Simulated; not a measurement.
Records of electronic-structure calculations.

```xyz
4
Lattice="2.106 1.216 5.627 -2.106 1.216 5.627 0.000 -2.432 5.627" Properties=species:S:1:pos:R:3 pbc="T T T" subject="NaCSeN (built on the sites of a database entry of NaCNO): the cell at rest" method="DFT PBEsol, scalar-relativistic, plane waves, PAW" program="unnamed code" settings_of_one_run="cutoff 420 eV, 6×6×6 k-mesh, fixed occupations, PAW set soft 2" cost="4 runs, 30 s in all on 4 threads of Arm Neoverse V2, shared host (the runs of this entry)" notes="The structure was built from a prototype and need not be the compound’s stable phase. The starting cell was built on a prototype and not taken from a measurement, so the phase need not exist." space_group_after_relaxation_within_0p01_a="R3m" lattice_constant_a="4.213 Å" lattice_constant_b="4.213 Å" lattice_constant_c="16.881 Å" volume_per_atom="21.6 Å³" gap_on_the_k_mesh="3.08 eV"
Na    0.000    0.000    8.827
C     0.000    0.000   -0.265
N     0.000    0.000   15.427
Se    0.000    0.000    1.501
```

[Logs are printed without paths, hosts, clocks, repeated set-up lines and the standing remarks that a program may print on its own settings, such as how far it seeks lower states.]

[Hosts, paths, dates, database ids (printed as entryN), source tags and the programs' standing remarks are cut or masked in the printed files.]
